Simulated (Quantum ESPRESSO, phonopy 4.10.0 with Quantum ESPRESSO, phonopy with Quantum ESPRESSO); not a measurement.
# C, 3 layers: zone-centre modes from displaced atoms, part 2 of 3

Is this structure of C, 3 layers stable at the zone centre?

Quantum ESPRESSO 7.5; DFT PBEsol+D3(BJ), plane waves, GBRV ultrasoft pseudopotentials (first level; the others are named where they enter).

So far, highest optical zone-centre mode (no LO-TO term) (cm⁻¹): step 4 (force constants by phonopy, Quantum ESPRESSO PBEsol+D3(BJ) …) 1575.

### 7. From forces to phonons, Quantum ESPRESSO PBE+D3(BJ) (own cell)

Level of this step: DFT PBE+D3(BJ), plane waves, GBRV ultrasoft pseudopotentials (phonopy 4.10.0 with Quantum ESPRESSO).

Contents of phonons.py:

```python
import numpy as np
import phonopy

ph = phonopy.load('phonopy_disp.yaml', produce_fc=False, is_nac=False)
f = np.load('forces.npy')
ph.forces = f - f.mean(axis=1, keepdims=True)
ph.produce_force_constants()
ph.symmetrize_force_constants()
ph.run_qpoints([[0, 0, 0]])
print('THz', np.round(ph.qpoints.frequencies[0], 3))
ph.set_irreps([0, 0, 0], degeneracy_tolerance=0.05)
ph.show_irreps()
```

The run is started by

```
python phonons.py
```

The log of the run:

```text
THz [-0.     0.     0.     0.454  0.454  0.846  0.846  1.72   2.907 26.1
 26.187 26.206 45.884 45.884 45.888 45.888 46.523 46.523]

-------------------------------
  Irreducible representations
-------------------------------
q-point: [0. 0. 0.]
Point group: -6m2
Point group at q-point: -6m2

Original rotation matrices:

     1         2         3         4         5         6
 --------  --------  --------  --------  --------  --------
  1  0  0  -1  1  0   0 -1  0   1  0  0  -1  1  0   0 -1  0
  0  1  0  -1  0  0   1 -1  0   0  1  0  -1  0  0   1 -1  0
  0  0  1   0  0 -1   0  0  1   0  0 -1   0  0  1   0  0 -1

     7         8         9        10        11        12
 --------  --------  --------  --------  --------  --------
  0 -1  0   1  0  0  -1  1  0   0 -1  0   1  0  0  -1  1  0
 -1  0  0   1 -1  0   0  1  0  -1  0  0   1 -1  0   0  1  0
  0  0 -1   0  0  1   0  0 -1   0  0  1   0  0 -1   0  0  1

Transformation matrix:

 1.000  0.000  0.000
 0.000  1.000  0.000
 0.000  0.000  1.000

Rotation matrices after transformation matrix:

     E        S3        C3        sgh       C3        S3
 --------  --------  --------  --------  --------  --------
  1  0  0  -1  1  0   0 -1  0   1  0  0  -1  1  0   0 -1  0
  0  1  0  -1  0  0   1 -1  0   0  1  0  -1  0  0   1 -1  0
  0  0  1   0  0 -1   0  0  1   0  0 -1   0  0  1   0  0 -1

    C'2       sgv       C'2       sgv       C'2       sgv
 --------  --------  --------  --------  --------  --------
  0 -1  0   1  0  0  -1  1  0   0 -1  0   1  0  0  -1  1  0
 -1  0  0   1 -1  0   0  1  0  -1  0  0   1 -1  0   0  1  0
  0  0 -1   0  0  1   0  0 -1   0  0  1   0  0 -1   0  0  1

Character table:

  1 (  -0.000): Not found. Try adjusting tolerance value in IRREPS.
    ( 3,   0.0) ( 2, 180.0) ( 0,   0.0) ( 1,   0.0) ( 0,   0.0) ( 2, 180.0)
    ( 1, 180.0) ( 1,   0.0) ( 1, 180.0) ( 1,   0.0) ( 1, 180.0) ( 1,   0.0)

  4 (   0.454): E''
    ( 2,   0.0) ( 1,   0.0) ( 1, 180.0) ( 2, 180.0) ( 1, 180.0) ( 1,   0.0)
    ( 0,   0.0) ( 0,   0.0) ( 0,   0.0) ( 0,   0.0) ( 0,   0.0) ( 0,   0.0)

  6 (   0.846): E'
    ( 2,   0.0) ( 1, 180.0) ( 1, 180.0) ( 2,   0.0) ( 1, 180.0) ( 1, 180.0)
    ( 0,   0.0) ( 0,   0.0) ( 0,   0.0) ( 0,   0.0) ( 0,   0.0) ( 0,   0.0)

  8 (   1.720): A1'
    ( 1,   0.0) ( 1,   0.0) ( 1,   0.0) ( 1,   0.0) ( 1,   0.0) ( 1,   0.0)
    ( 1,   0.0) ( 1,   0.0) ( 1,   0.0) ( 1,   0.0) ( 1,   0.0) ( 1,   0.0)

  9 (   2.907): A2''
    ( 1,   0.0) ( 1, 180.0) ( 1,   0.0) ( 1, 180.0) ( 1,   0.0) ( 1, 180.0)
    ( 1, 180.0) ( 1,   0.0) ( 1, 180.0) ( 1,   0.0) ( 1, 180.0) ( 1,   0.0)

 10 (  26.100): A2''
    ( 1,   0.0) ( 1, 180.0) ( 1,   0.0) ( 1, 180.0) ( 1,   0.0) ( 1, 180.0)
    ( 1, 180.0) ( 1,   0.0) ( 1, 180.0) ( 1,   0.0) ( 1, 180.0) ( 1,   0.0)

 11 (  26.187): Not found. Try adjusting tolerance value in IRREPS.
    ( 2,   0.0) ( 0,   0.0) ( 2,   0.0) ( 0,   0.0) ( 2,   0.0) ( 0,   0.0)
    ( 0,   0.0) ( 2,   0.0) ( 0,   0.0) ( 2,   0.0) ( 0,   0.0) ( 2,   0.0)

 13 (  45.884): Not found. Try adjusting tolerance value in IRREPS.
    ( 4,   0.0) ( 0,   0.0) ( 2, 180.0) ( 0,   0.0) ( 2, 180.0) ( 0,   0.0)
    ( 0,   0.0) ( 0,   0.0) ( 0,   0.0) ( 0,   0.0) ( 0,   0.0) ( 0,   0.0)

 17 (  46.523): E'
    ( 2,   0.0) ( 1, 180.0) ( 1, 180.0) ( 2,   0.0) ( 1, 180.0) ( 1, 180.0)
    ( 0,   0.0) ( 0,   0.0) ( 0,   0.0) ( 0,   0.0) ( 0,   0.0) ( 0,   0.0)
```

Worked out from the results:

| Item | Value |
| --- | --- |
| highest optical zone-centre mode (no LO-TO term) | 1552 cm⁻¹ |
| lowest optical zone-centre mode | 15.13 cm⁻¹ |

No LO-TO term; unit eigenvectors of the mass-weighted matrix. Modes at Γ:

```
mode  frequency (cm⁻¹)
   1               0.0
   2               0.0
   3               0.0
   4              15.1
   5              15.1
   6              28.2
   7              28.2
   8              57.4
   9              97.0
  10             870.6
  11             873.5
  12             874.1
  13            1530.5
  14            1530.5
  15            1530.7
  16            1530.7
  17            1551.8
  18            1551.8
```

The highest optical mode goes from 1575 cm⁻¹ in the first level to 1552 cm⁻¹, in a cell 0.5 % larger, which alone would push it that way. The 6 lowest optical modes, in which whole layers slide or breathe, lie at 15, 28, 57 and 97 cm⁻¹.

### 8. The two compared: Quantum ESPRESSO PBEsol+D3(BJ) GBRV ultrasoft 45 (own cell) and Quantum ESPRESSO PBE+D3(BJ) GBRV ultrasoft 45 (own cell)

Modes are matched by rank at each shared wavevector, so modes of unlike symmetry can be paired where their order differs.

Numbers from this step:

```
root-mean-square difference : 13.97 cm⁻¹
largest difference          : 23.51 cm⁻¹
```

The 12 of 15 modes that differ most. Frequencies side by side:

```
q (reciprocal lattice)  mode  Quantum ESPRESSO PBEsol+D3(BJ) GBRV ultrasoft 45 (own cell) (cm⁻¹)  Quantum ESPRESSO PBE+D3(BJ) GBRV ultrasoft 45 (own cell) (cm⁻¹)
                 0 0 0     4                                                               17.58                                                            15.13
                 0 0 0     5                                                               17.58                                                            15.13
                 0 0 0     6                                                                32.2                                                            28.23
                 0 0 0     7                                                                32.2                                                            28.23
                 0 0 0     8                                                               60.61                                                            57.36
                 0 0 0     9                                                               102.3                                                            96.96
                 0 0 0    13                                                                1551                                                             1531
                 0 0 0    14                                                                1551                                                             1531
                 0 0 0    15                                                                1552                                                             1531
                 0 0 0    16                                                                1552                                                             1531
                 0 0 0    17                                                                1575                                                             1552
                 0 0 0    18                                                                1575                                                             1552
```

The largest difference on the solved modes is 23.5 cm⁻¹, 1.5 % of the first level's highest frequency, between 1575 and 1552 cm⁻¹ as paired by rank.

### 9. The level's own cell, Quantum ESPRESSO PBEsol+D2

A level has its own equilibrium cell, which is sought here; levels that aren't relaxed below take the first one's cell. Plane waves with GBRV ultrasoft potentials: the basis doesn't move with the atoms and converges with the cutoff.

The potential files change with the level, under the same file names as before.

This step: DFT PBEsol+D2, plane waves, GBRV ultrasoft pseudopotentials (Quantum ESPRESSO 7.5).

Contents of relax.py:

```python
import os
import numpy as np
from ase.io import read, write
from ase.calculators.espresso import Espresso, EspressoProfile
from ase.constraints import FixSymmetry
from ase.optimize import BFGS
from ase.filters import FrechetCellFilter

def calculator(label):
    return Espresso(profile=EspressoProfile(command='mpirun -n 8 pw.x -nk 8', pseudo_dir=os.path.abspath('pseudo')), directory=label,
                    pseudopotentials={'C': 'C.upf'}, kpts=(12, 12, 1),
                    input_data=dict(ecutwfc=61.0, ecutrho=366.0, occupations='smearing', smearing='fd', degauss=0.00735, conv_thr=1e-10,
                                    mixing_beta=0.7, electron_maxstep=200, tprnfor=True, tstress=True, vdw_corr='grimme-d2'))

atoms = read('POSCAR')
atoms.set_constraint(FixSymmetry(atoms, symprec=1e-3))
atoms.calc = calculator('relax')
opt = BFGS(FrechetCellFilter(atoms, mask=[1, 1, 0, 0, 0, 1]), trajectory='relax.traj')
if not opt.run(fmax=0.002, steps=80):
    raise RuntimeError('relaxation not converged')
print('cell', atoms.cell.cellpar().round(4), 'volume per atom', round(atoms.get_volume() / len(atoms), 4))
```

Contents of POSCAR:

```
C 
 1.0000000000000000
     1.2294559333519894   -2.1294801422326612    0.0000000000000000
     1.2294559333519894    2.1294801422326612    0.0000000000000000
     0.0000000000000000    0.0000000000000000   21.6999999999999993
 C  
   6
Direct
 -0.0000000000000000  0.0000000000000000  0.3466231000000000
  0.3333333333333333  0.6666666666666666  0.3465945000000000
 -0.0000000000000000  0.0000000000000000  0.5000000000000000
  0.6666666666666666  0.3333333333333333  0.5000000000000000
 -0.0000000000000000  0.0000000000000000  0.6533769000000000
  0.3333333333333333  0.6666666666666666  0.6534055000000000
```

The run is started by

```
python relax.py
```

The log of the run:

```text
[banners, grids, parts of the stress and lines that vanish by symmetry left out]
[clock times left out]
Step          Energy          fmax
BFGS:    0     -937.364447        0.053370
BFGS:    1     -937.364642        0.053039
[...]
BFGS:    8     -937.399852        0.007070
BFGS:    9     -937.399856        0.001539
cell [  2.4564   2.4564  21.7     90.      90.     120.    ] volume per atom 18.8993
```

Wall time 76 s (8 MPI ranks of Arm Neoverse V2, shared host).

The steps of the relaxation:

```
step  energy less that of the first step (eV)  largest force (eV/Å)  volume (Å³)
   1                                   0.0000                0.0534       113.63
   2                                  -0.0002                0.0530       113.60
   3                                  -0.0032                0.0564       113.05
   4                                  -0.0039                0.0552       112.98
   5                                  -0.0136                0.0529       112.43
   6                                  -0.0225                0.0456       112.26
   7                                  -0.0307                0.0296       112.64
   8                                  -0.0354                0.0142       113.37
   9                                  -0.0354                0.0071       113.39
  10                                  -0.0354                0.0015       113.40
```

```
cell as run  before  after  change
      a (Å)   2.459  2.456  -0.1 %
      b (Å)   2.459  2.456  -0.1 %
```

The atoms that moved most (Å, along periodic axes as changes of fractional coordinates times the final cell, across vacuum about the mean position):

```
atom     dx     dy      dz  length
  C5  0.000  0.000  -0.263   0.263
  C1  0.000  0.000   0.263   0.263
  C6  0.000  0.000  -0.263   0.263
  C2  0.000  0.000   0.263   0.263
```

The relaxed structure:

```
CELL_PARAMETERS angstrom
1.22821 -2.12733 0.00000
1.22821 2.12733 0.00000
0.00000 0.00000 21.70000
ATOMIC_POSITIONS crystal
C 0.00000 0.00000 0.35873
C 0.33333 0.66667 0.35869
C 0.00000 0.00000 0.50000
C 0.66667 0.33333 0.50000
C 0.00000 0.00000 0.64127
C 0.33333 0.66667 0.64131
```

Numbers from this step:

```
area per atom : 0.871 Å²
```

The cutoff is raised for this step, since the stress converges more slowly than the forces and a low one would shrink the cell.

### 10. Displaced cells, Quantum ESPRESSO PBEsol+D2 (own cell)

Contents of forces.py:

```python
import os
import numpy as np
from ase.io import read, write
from ase.calculators.espresso import Espresso, EspressoProfile
from glob import glob

def calculator(label):
    return Espresso(profile=EspressoProfile(command='mpirun -n 8 pw.x -nk 8', pseudo_dir=os.path.abspath('pseudo')), directory=label,
                    pseudopotentials={'C': 'C.upf'}, kpts=(12, 12, 1),
                    input_data=dict(ecutwfc=45.0, ecutrho=270.0, occupations='smearing', smearing='fd', degauss=0.00735, conv_thr=1e-10,
                                    mixing_beta=0.7, electron_maxstep=200, tprnfor=True, tstress=False, vdw_corr='grimme-d2'))

forces = []
for name in sorted(glob('POSCAR-*')):
    atoms = read(name, format='vasp')
    atoms.calc = calculator(name.replace('POSCAR', 'disp'))
    forces.append(atoms.get_forces())
    print(name, 'energy', round(atoms.get_potential_energy(), 6), 'eV  largest force', round(float(abs(forces[-1]).max()), 5), 'eV/A', flush=True)
np.save('forces.npy', np.array(forces))
```

Contents of POSCAR:

```
C 
 1.0000000000000000
     1.2282128080521795   -2.1273269860532165    0.0000000000000000
     1.2282128080521795    2.1273269860532165    0.0000000000000000
     0.0000000000000000    0.0000000000000000   21.6999999999999993
 C  
   6
Direct
 -0.0000000000000000  0.0000000000000000  0.3587340000000000
  0.3333333333333333  0.6666666666666666  0.3586935000000000
 -0.0000000000000000  0.0000000000000000  0.5000000000000000
  0.6666666666666665  0.3333333333333333  0.5000000000000000
 -0.0000000000000000  0.0000000000000000  0.6412660000000000
  0.3333333333333333  0.6666666666666666  0.6413065000000000
```

Contents of displace.py:

```python
import phonopy
from phonopy.interface.calculator import read_crystal_structure, write_supercells_with_displacements

cell, info = read_crystal_structure('POSCAR', interface_mode='vasp')
ph = phonopy.Phonopy(cell, supercell_matrix=[1, 1, 1], primitive_matrix='P')
ph.generate_displacements(distance=0.02, is_diagonal=False)
write_supercells_with_displacements('vasp', ph.supercell, ph.supercells_with_displacements)
ph.save('phonopy_disp.yaml')
print(len(ph.supercells_with_displacements), 'displaced supercells of', len(ph.supercell), 'atoms')
```

The run is started by

```
python displace.py
python forces.py
```

The log of the run:

```text
[banners, grids, parts of the stress and lines that vanish by symmetry left out]
POSCAR-001 energy -937.378437 eV  largest force 0.94903 eV/A
POSCAR-002 energy -937.385789 eV  largest force 0.34089 eV/A
[...]
POSCAR-009 energy -937.377986 eV  largest force 0.98744 eV/A
POSCAR-010 energy -937.385813 eV  largest force 0.34002 eV/A
```

Wall time 61 s (8 MPI ranks); 8 min of CPU time.

The largest force components lie between 0.34 and 0.99 eV/Å. The forces are taken at 45 Ry, well under the cutoff of the relaxation, so they carry a larger basis error.

[end of part 2 of 3]

[Host names and launcher messages were left out of these logs when they were recorded.]

[Logs are printed without paths, hosts, clocks, repeated set-up lines and the standing remarks that a program may print on its own settings, such as how far it seeks lower states.]

[Hosts, paths, dates, database ids (printed as entryN), source tags and the programs' standing remarks are cut or masked in the printed files.]
